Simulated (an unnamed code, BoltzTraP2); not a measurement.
# Carriers in LaP (invented, zincblende type)

Wanted: the gap, valleys, effective masses and constant-relaxation-time transport of LaP (invented, zincblende type).

Main program and level: unnamed code; DFT PBE, scalar-relativistic, plane waves, PAW.

### 1. The structure

Symmetry: F-43m, No. 216, cubic system. Conventional cell: a = 7.321 Å, b = 7.321 Å, c = 7.321 Å, α = 90.00°, β = 90.00°, γ = 90.00°. La has 4 P at 3.17 Å nearest. Nearest to P lie 4 La at 3.17 Å. Farther neighbours are not listed.

As a file:

```cif
data_structure
_symmetry_space_group_name_H-M 'P 1'
_symmetry_Int_Tables_number 1
_cell_length_a 5.1766
_cell_length_b 5.1766
_cell_length_c 5.1766
_cell_angle_alpha 60.000
_cell_angle_beta 60.000
_cell_angle_gamma 60.000
_cell_volume 98.09
loop_
_atom_site_label
_atom_site_type_symbol
_atom_site_fract_x
_atom_site_fract_y
_atom_site_fract_z
_atom_site_occupancy
La1 La 0.00000 0.00000 0.00000 1
P2 P 0.75000 0.75000 0.75000 1
```

### 2. A first look on a coarse mesh

A coarse mesh with broad smearing shows cheaply whether there is a gap and how far the cell is from rest. The later settings follow from it.

Contents of input.yaml:

```yaml
crystal:
  lattice:
    - [0.0, 3.6604, 3.6604]
    - [3.6604, 0.0, 3.6604]
    - [3.6604, 3.6604, 0.0]
  atoms:
    - { symbol: La, position: [0.0, 0.0, 0.0] }
    - { symbol: P, position: [0.75, 0.75, 0.75] }
kpoints:
  mp_grid: { grid: [4, 4, 4] }
hamiltonian:
  xc: pbe
scf:
  occupations: { method: gaussian, width: 0.1 }
output:
  forces: true
  stress: true
  eigenvalues: true
```

Started as:

```sh
dft run input.yaml --threads 2 --pin off --max-ram 5120MiB --backend cpu --events-out ev --progress --plain --runs-dir out
```

Numbers of over 12 decimals in the logs are rounded to 6 here.

The log of the run:

```text
Engine: dft, aarch64-unknown-linux-gnu
Pseudopotentials: kind: paw
Pseudopotential: La, paw, valence charge 11, recommended cutoff 420 eV (normal), La.paw
Pseudopotential: P, paw, valence charge 5, recommended cutoff 420 eV (normal), P.paw
Functional definition: PBE
  parameter kappa = 0.804
  parameter beta = 0.066725
  exchange = pbe_x(kappa = kappa, mu = beta*pi^2/3)
  correlation = pbe_c(beta = beta)
Crystal: 2 atoms, lattice volume = 98.088 Å³
Basis set: ecut = 420 eV, 1917 PW (Γ), exchange–correlation on 72×72×72 points (8 copies of the dense FFT grid, shifted against one another)
Bands: 12, of which v1, the nominal top of the filled ones, is band 8 counted from 1 (7 counted from 0)
Symmetry: 24 space group operations
Space group: F-43m (ITA 216), of the structure as read, at distance tolerance 4.6e-5 Å
k-points: 8 of 64 (time reversal used)
Non-local potential: La, projectors of the file, l = 0: 3, l = 1: 2, l = 2: 2, l = 3: 3
Non-local potential: P, projectors of the file, l = 0: 2, l = 1: 2, l = 2: 2
PAW form: soft (Blöchl's): semilocal exchange-correlation on the pseudo side does not see the compensation charge
PAW one-centre angular grid: La, 590 points (default); XC on 64 Gauss nodes
PAW one-centre angular grid: P, 110 points (default); XC on 64 Gauss nodes
Initial density: superposition of atomic densities (neutral atoms: chi_scale 0, normalization atom), corrected by the library's trained network
Initial wavefunctions: pseudopotential atomic-orbital guess
Functional: x = pbe(κ = 0.804, μ = 0.219515), c = pbe(β = 0.066725)
SCF iter   1: F=—  HF=-7007.252041 eV  |F-HF|=—  |Δ(HF+E_count)|=         —  Δρ=3.00e-3  dr2=1.58e-2  ethr=1.77e-3  ⟨swp⟩=4.6  Hψ=478  notcnv=0
preconditioner: auto → none  [insulator: Δε(μ)=1.454 eV  Ē_g=4.261 eV  σ=0.100 eV  W_gap=1.00  n_scr=14 (ndim 8)  ℏωp=10.6 eV  f_vac=0.027  D(μ)=0.00/eV (n_scr^D=0)  ε∞_Penn≈7.2]
SCF iter   2: F=—  HF=-7007.251773 eV  |F-HF|=—  |Δ(HF+E_count)|=   2.68e-4  Δρ=2.25e-3  dr2=1.33e-2  ethr=9.90e-5  ⟨swp⟩=2.9  Hψ=274  notcnv=0
SCF iter   3: F=—  HF=-7007.249099 eV  |F-HF|=—  |Δ(HF+E_count)|=   2.67e-3  Δρ=8.08e-4  dr2=4.87e-4  ethr=8.29e-5  ⟨swp⟩=2.0  Hψ=152  notcnv=0
SCF iter   4: F=—  HF=-7007.249960 eV  |F-HF|=—  |Δ(HF+E_count)|=   8.62e-4  Δρ=1.03e-4  dr2=1.16e-5  ethr=3.05e-6  ⟨swp⟩=3.1  Hψ=190  notcnv=0
SCF iter   5: F=—  HF=-7007.249968 eV  |F-HF|=—  |Δ(HF+E_count)|=   7.55e-6  Δρ=4.48e-5  dr2=1.39e-6  ethr=7.23e-8  ⟨swp⟩=2.0  Hψ=120  notcnv=0
SCF iter   6: F=—  HF=-7007.249970 eV  |F-HF|=—  |Δ(HF+E_count)|=   2.32e-6  Δρ=1.04e-5  dr2=1.07e-7  ethr=8.68e-9  ⟨swp⟩=2.6  Hψ=160  notcnv=0
SCF iter   7: F=-7007.249970 eV  HF=-7007.249970 eV  |F-HF|=3.67e-9  |Δ(HF+E_count)|=   3.81e-8  Δρ=1.81e-6  dr2=2.27e-9  ethr=6.25e-10  ⟨swp⟩=7.9  Hψ=573  notcnv=0
SCF 1 converged in 7 iterations: F = -7007.249970 eV  dr2 = 2.27e-9
  greatest PAW one-centre occupation: 0.972 electrons in one spin orbital (limit 2), on the La atom at site 0 (counted from 0), in its partial waves of l = 0
SCF converged after 7 iterations
Free energy (F): -7007.249970 eV
Harris-Foulkes:  -7007.249970 eV  (|F-HF|=3.67e-9)
Internal energy: -7007.249970 eV  (E = F + TS)
E sigma→0 (E₀):  -7007.249970 eV
Fermi energy:    3.919655 eV
--- Per-component energies (eV) ---
  E_band       = -130.725013
  E_kinetic    = 251.852047
  E_local      = -683.964235  (includes V_loc(G=0)·N_el)
  E_nonlocal   = 129.423013
  E_hartree    = 222.933705
  E_xc         = -196.344798
  E_vxc        = -202.184893  (∫ρ·V_xc dr)
  E_paw        = -5986.066379  (= ΣΔE_a)
  E_vpaw       = -71.717951  (= ΣTr[D̂ρ^β])
  E_aug_tail   = 0.000003  (compensation charges beyond the density's cutoff)
  E_ewald      = -745.083325
  E_smearing   = -0.000000  (= −TS)
  E_closure    = -0.000000  (closes the sum)
  Σ components = -7007.249970   (vs F -7007.249970, Δ=0.00e0)
--- Forces (eV/Å), atoms counted from 1 ---
  atom   1  La     0.00000000    -0.00000000    -0.00000000
  atom   2  P      0.00000000    -0.00000000     0.00000000
  max |Σ_I F_I| component: 1.53e-16 eV/Å
--- Stress (GPa, compression-positive) ---
       -7.809566       0.000000      -0.000000
        0.000000      -7.809566       0.000000
       -0.000000       0.000000      -7.809566
  P = ⅓ Tr σ = -7.8096 GPa (-78.096 kbar)
--- Band table (eV; the first three rows and the last of 8) ---
  k-point 0: bands = [... 4 lower, -4.6279, 2.5328, 2.5328, 2.5328, 4.6052, 5.0914, 5.0914, 5.0914]
  k-point 1: bands = [... 4 lower, -4.4989, 2.2975, 2.6667, 2.6667, 4.9314, 5.0756, 5.0846, 5.0846]
  k-point 2: bands = [... 4 lower, -4.3758, 2.3548, 2.7819, 2.7819, 4.9912, 5.0457, 5.0585, 5.0585]
  k-point 7: bands = [... 4 lower, -4.2921, 2.5383, 2.5427, 3.2202, 4.8263, 5.0488, 5.0618, 5.0824]
```

Wall time 0.75 s (2 threads of Arm Neoverse V2, shared host); peak memory 0.31 GiB.

A gap read on the k-mesh alone can miss the band edges.

This step gave:

```
free energy                         : -7007.2500 eV
pressure                            : -7.810 GPa
energy per atom                     : -3503.6250 eV
volume per atom                     : 49.04 Å³
VBM k                               : 0.25, -0.5, -0.25
CBM k                               : 0, 0, 0
gap on the ground-state mesh        : 1.385 eV
direct gap on the ground-state mesh : 1.606 eV
```

The cell starts stretched (-7.8 GPa), and the mesh shows a gap of 1.38 eV.

### 3. Relaxing the structure, k-mesh 6×6×6

Band edges move by tens of meV for each per cent of volume, so cell and ions are relaxed before anything is read from the bands.

input.yaml, the sections that differ from step 2:

```yaml
kpoints:
  mp_grid: { grid: [6, 6, 6] }
scf:
  occupations: { method: gaussian, width: 0.02 }
relax:
  adjacent_minimum: "off"
  f_tol: 0.005
  max_steps: 80
  cell: { stress_tol: 0.05 }
# crystal, hamiltonian, output: as in step 2
```

The log of the run:

```text
[...]
Crystal: 2 atoms, lattice volume = 98.088 Å³
Basis set: ecut = 420 eV, 1917 PW (Γ), exchange–correlation on 72×72×72 points (8 copies of the dense FFT grid, shifted against one another)
Bands: 12, of which v1, the nominal top of the filled ones, is band 8 counted from 1 (7 counted from 0)
Symmetry: 24 space group operations
[...]
k-points: 16 of 216 (time reversal used)
[...]
SCF iter   1: F=—  HF=-7007.251479 eV  |F-HF|=—  |Δ(HF+E_count)|=         —  Δρ=3.00e-3  dr2=1.60e-2  ethr=1.77e-3  ⟨swp⟩=5.2  Hψ=1010  notcnv=0
[...]
SCF iter   6: F=-7007.249513 eV  HF=-7007.249513 eV  |F-HF|=7.84e-9  |Δ(HF+E_count)|=   1.95e-6  Δρ=4.46e-6  dr2=2.42e-8  ethr=6.25e-10  ⟨swp⟩=6.5  Hψ=1320  notcnv=0
SCF 1 converged in 6 iterations: F = -7007.249513 eV  dr2 = 2.42e-8
[...]
relax step   1: F+E_penalty+E_count = -7007.24951283 eV  Δ(F+E_penalty+E_count) = +0.000e0 eV  max|allowed force component| = 9.252e-18 eV/Å  Δτ_max = 0.0000 Å  P = -7.801 GPa  Ω = 98.088 Å³  (6 SCF iters, dr2 threshold 1.00e-7 eV, accepted)
Crystal: 2 atoms, lattice volume = 84.431 Å³
Basis set: ecut = 420 eV, 1639 PW (Γ), exchange–correlation on 72×72×72 points (8 copies of the dense FFT grid, shifted against one another)
[...]
iter 1 solved again at ethr=1.71e-4 eV; its pass at ethr=3.10e-3 eV (dr2=2.73e-2 eV) is discarded
[...]
SCF iter   6: F=-7007.823759 eV  HF=-7007.823759 eV  |F-HF|=1.08e-8  |Δ(HF+E_count)|=   7.48e-6  Δρ=6.93e-6  dr2=4.78e-8  ethr=1.25e-9  ⟨swp⟩=6.8  Hψ=1304  notcnv=0
SCF 2 converged in 6 iterations: F = -7007.823759 eV  dr2 = 4.78e-8
relax step   2: F+E_penalty+E_count = -7007.82375859 eV  Δ(F+E_penalty+E_count) = -5.742e-1 eV  max|allowed force component| = 1.966e-17 eV/Å  Δτ_max = 0.0000 Å  P = -5.238 GPa  Ω = 84.431 Å³  energy of the carried Pulay correction = +3.876e-4 eV  (6 SCF iters, dr2 threshold 2.00e-7 eV, accepted)
Crystal: 2 atoms, lattice volume = 72.104 Å³
Basis set: ecut = 420 eV, 1411 PW (Γ), exchange–correlation on 72×72×72 points (8 copies of the dense FFT grid, shifted against one another)
[...]
SCF iter   6: F=-7008.040000 eV  HF=-7008.040000 eV  |F-HF|=3.79e-8  |Δ(HF+E_count)|=   5.82e-6  Δρ=9.86e-6  dr2=9.09e-8  ethr=1.25e-9  ⟨swp⟩=6.2  Hψ=1255  notcnv=0
SCF 3 converged in 6 iterations: F = -7008.040000 eV  dr2 = 9.09e-8
relax step   3: F+E_penalty+E_count = -7008.04000042 eV  Δ(F+E_penalty+E_count) = -2.162e-1 eV  max|allowed force component| = 5.421e-17 eV/Å  Δτ_max = 0.0000 Å  P = +0.374 GPa  Ω = 72.104 Å³  energy of the carried Pulay correction = +7.910e-4 eV  (6 SCF iters, dr2 threshold 2.00e-7 eV, accepted)
[...]
relax step   4: F+E_penalty+E_count = -7008.04060795 eV  Δ(F+E_penalty+E_count) = -6.075e-4 eV  max|allowed force component| = 5.363e-17 eV/Å  Δτ_max = 0.0000 Å  P = -0.084 GPa  Ω = 72.811 Å³  energy of the carried Pulay correction = +7.663e-4 eV  (5 SCF iters, dr2 threshold 2.00e-7 eV, accepted)
[...]
relax step   5: F+E_penalty+E_count = -7008.04064721 eV  Δ(F+E_penalty+E_count) = -3.926e-5 eV  max|allowed force component| = 5.262e-17 eV/Å  Δτ_max = 0.0000 Å  P = -0.001 GPa  Ω = 72.680 Å³  energy of the carried Pulay correction = +7.708e-4 eV  (4 SCF iters, dr2 threshold 1.77e-8 eV, accepted)
Basis set: ecut = 420 eV, 1411 PW (Γ), exchange–correlation on 64×64×64 points (8 copies of the dense FFT grid, shifted against one another)
[...]
SCF iter   6: F=-7008.040003 eV  HF=-7008.040003 eV  |F-HF|=1.82e-12  |Δ(HF+E_count)|=  1.26e-10  Δρ=4.16e-8  dr2=1.24e-12  ethr=1.00e-12  ⟨swp⟩=7.1  Hψ=1065  notcnv=0
SCF 6 converged in 6 iterations: F = -7008.040003 eV  dr2 = 1.24e-12
relax step   6: F+E_penalty+E_count = -7008.04000276 eV  Δ(F+E_penalty+E_count) = +6.445e-4 eV  max|allowed force component| = 5.435e-17 eV/Å  Δτ_max = 0.0000 Å  P = -0.001 GPa  Ω = 72.680 Å³  stress off target by 1.17e-3 GPa  SCF on the basis re-selected at this cell (its energy is not comparable with the rows above)  (6 SCF iters)
basis re-selected at this cell: Δ(F+E_penalty+E_count) = +6.445e-4 eV, ΔP = -0.001 GPa vs the last step (what re-selecting the basis moved, of the pressure what is left beyond the Pulay correction that the steps carried, after the strain that the cell walked since its last selection, with what the two solves' SCF thresholds leave and, on support functions, any second-order correction that the steps lacked; it is no measure of the basis error at this ecutwfc). The dense FFT grid was sized anew with the basis: this SCF ran on 32×32×32 points, the steps before it on 36×36×36, so part of this shift can come from that change (see relax.cell in the input reference). [rest of the remark cut]
SCF converged after 6 iterations
Free energy (F): -7008.040003 eV
[...]
Internal energy: -7008.040003 eV  (E = F + TS)
E sigma→0 (E₀):  -7008.040003 eV
Fermi energy:    6.425315 eV
[...]
--- Stress (GPa, compression-positive) ---
       -0.001171      -0.000000      -0.000000
       -0.000000      -0.001171       0.000000
       -0.000000       0.000000      -0.001171
  P = ⅓ Tr σ = -0.0012 GPa (-0.012 kbar)
--- Band table (eV; the first three rows and the last of 16) ---
  k-point 0: bands = [... 4 lower, -2.7335, 4.4248, 4.4248, 4.4248, 7.3998, 8.4470, 8.4470, 8.4470]
  k-point 1: bands = [... 4 lower, -2.5794, 4.2800, 4.5369, 4.5369, 7.7944, 8.3177, 8.3177, 8.4250]
  k-point 2: bands = [... 4 lower, -2.2992, 4.3423, 4.7356, 4.7356, 8.0787, 8.2489, 8.2489, 8.3808]
  k-point 15: bands = [... 4 lower, -1.9713, 4.1558, 5.0999, 5.6498, 7.2009, 8.1800, 8.3443, 8.4400]
--- Relaxed structure (5 steps of the walk, 5 accepted, 1 SCFs on fresh bases) ---
  F+E_penalty+E_count = -7008.04000276 eV   max|allowed force component| = 5.435e-17 eV/Å   (the final SCF, on the basis selected at the relaxed cell)
  cell:  # Å, volume = 72.6803 Å³
    - [0, 3.312294, 3.312294]
    - [3.312294, 0, 3.312294]
    - [3.312294, 3.312294, 0]
  atoms:
    - { symbol: La, position: [0, 0, 0] }
    - { symbol: P, position: [0.750000, 0.750000, 0.750000] }
```

It took 8.6 s on 2 threads; peak memory 0.36 GiB.

The steps of the relaxation:

| step | energy less that of the first step (eV) | largest force component (eV/Å) | pressure (GPa) | volume (Å³) |
| --- | --- | --- | --- | --- |
| 1 | 0.0000 | 0.0000 | -7.80 | 98.09 |
| 2 | -0.5742 | 0.0000 | -5.24 | 84.43 |
| 3 | -0.7905 | 0.0000 | 0.37 | 72.10 |
| 4 | -0.7911 | 0.0000 | -0.08 | 72.81 |
| 5 | -0.7911 | 0.0000 | 0.00 | 72.68 |
| 6* | -0.7905 | 0.0000 | 0.00 | 72.68 |

Relaxation steps marked * repeat the geometry before them on a plane-wave basis chosen anew for their cell, so energy and pressure can jump there.

Forces are held to the 24 operations that the run works with; a distortion that breaks them can't arise in this run.

| conventional cell, symmetrised | before | after | change |
| --- | --- | --- | --- |
| a (Å) | 7.321 | 6.625 | -9.5 % |
| b (Å) | 7.321 | 6.625 | -9.5 % |
| c (Å) | 7.321 | 6.625 | -9.5 % |
| volume (Å³/atom) | 49.04 | 36.34 | -25.9 % |

The relaxed structure:

```xyz
2
Lattice="0.0000 3.3123 3.3123 3.3123 0.0000 3.3123 3.3123 3.3123 0.0000" Properties=species:S:1:pos:R:3 pbc="T T T"
La    0.0000    0.0000    0.0000
P     4.9684    4.9684    4.9684
```

Numbers from this step:

| Quantity | Value |
| --- | --- |
| free energy | -7008.0400 eV |
| pressure | -0.001171 GPa |
| energy per atom | -3504.0200 eV |
| volume per atom | 36.34 Å³ |
| VBM k | 0.1667, -0.5, -0.3333 |
| CBM k | 0.1667, -0.5, -0.3333 |
| gap on the ground-state mesh | 1.551 eV |
| direct gap on the ground-state mesh | 1.551 eV |

The relaxation ends with a pressure of 0.00 GPa.

### 4. Relaxation, k-mesh 8×8×8

This relaxation starts from the cell in which the run before ended, with a plane-wave basis chosen for that cell.

input.yaml, the sections that differ from step 3:

```yaml
crystal:
  lattice:
    - [0.0, 3.312294215, 3.312294215]
    - [3.312294215, 0.0, 3.312294215]
    - [3.312294215, 3.312294215, 0.0]
  atoms:
    - { symbol: La, position: [0.0, 0.0, 0.0] }
    - { symbol: P, position: [0.75, 0.75, 0.75] }
kpoints:
  mp_grid: { grid: [8, 8, 8] }
output:
  forces: true
  stress: true
  eigenvalues: true
  write_density: true
  write_potential: true
  elf: true
  volumetric_format: npy
# hamiltonian, scf, relax: as in step 3
```

The log of the run:

```text
[...]
Crystal: 2 atoms, lattice volume = 72.680 Å³
Basis set: ecut = 420 eV, 1411 PW (Γ), exchange–correlation on 64×64×64 points (8 copies of the dense FFT grid, shifted against one another)
Bands: 12, of which v1, the nominal top of the filled ones, is band 8 counted from 1 (7 counted from 0)
Symmetry: 24 space group operations
[...]
k-points: 29 of 512 (time reversal used)
[...]
k-point 28: bands = [... 4 lower, -1.9681, 4.5239, 4.6832, 5.6516, 7.1769, 8.1734, 8.3420, 8.4323]
--- Relaxed structure (1 steps of the walk, 1 accepted, 1 SCFs on fresh bases) ---
[...]
cell:  # Å, volume = 72.6803 Å³
    - [0.0, 3.312294215, 3.312294215]
    - [3.312294215, 0.0, 3.312294215]
    - [3.312294215, 3.312294215, 0.0]
  atoms:
    - { symbol: La, position: [0.0, 0.0, 0.0] }
    - { symbol: P, position: [0.75, 0.75, 0.75] }
[key lines of the parts left out:]
SCF converged after 5 iterations
Free energy (F): -7008.039786 eV
Fermi energy:    6.414272 eV
P = ⅓ Tr σ = 0.0028 GPa (0.028 kbar)
```

Wall time 4.1 s (2 threads); peak memory 0.37 GiB; 8 s of CPU time.

Little changed from the start: no atom moved by 0.005 Å and no cell edge by 0.1 %.

This step gave:

| Property | Result |
| --- | --- |
| free energy | -7008.0398 eV |
| pressure | 0.002802 GPa |
| energy per atom | -3504.0199 eV |
| VBM k | 0.25, -0.5, -0.25 |
| CBM k | 0.25, -0.5, -0.25 |
| gap on the ground-state mesh | 1.525 eV |
| direct gap on the ground-state mesh | 1.525 eV |

Between step 3 and this run (k-mesh 8×8×8) the value for the gap on the ground-state mesh moves from 1.55 eV to 1.53 eV.

[end of part 1 of 3]

[Launcher and loader lines and one remark on files are left out of these logs.]

[Logs are printed without paths, hosts, clocks, repeated set-up lines and the standing remarks that a program may print on its own settings, such as how far it seeks lower states.]

[Hosts, paths, dates, database ids (printed as entryN), source tags and the programs' standing remarks are cut or masked in the printed files.]
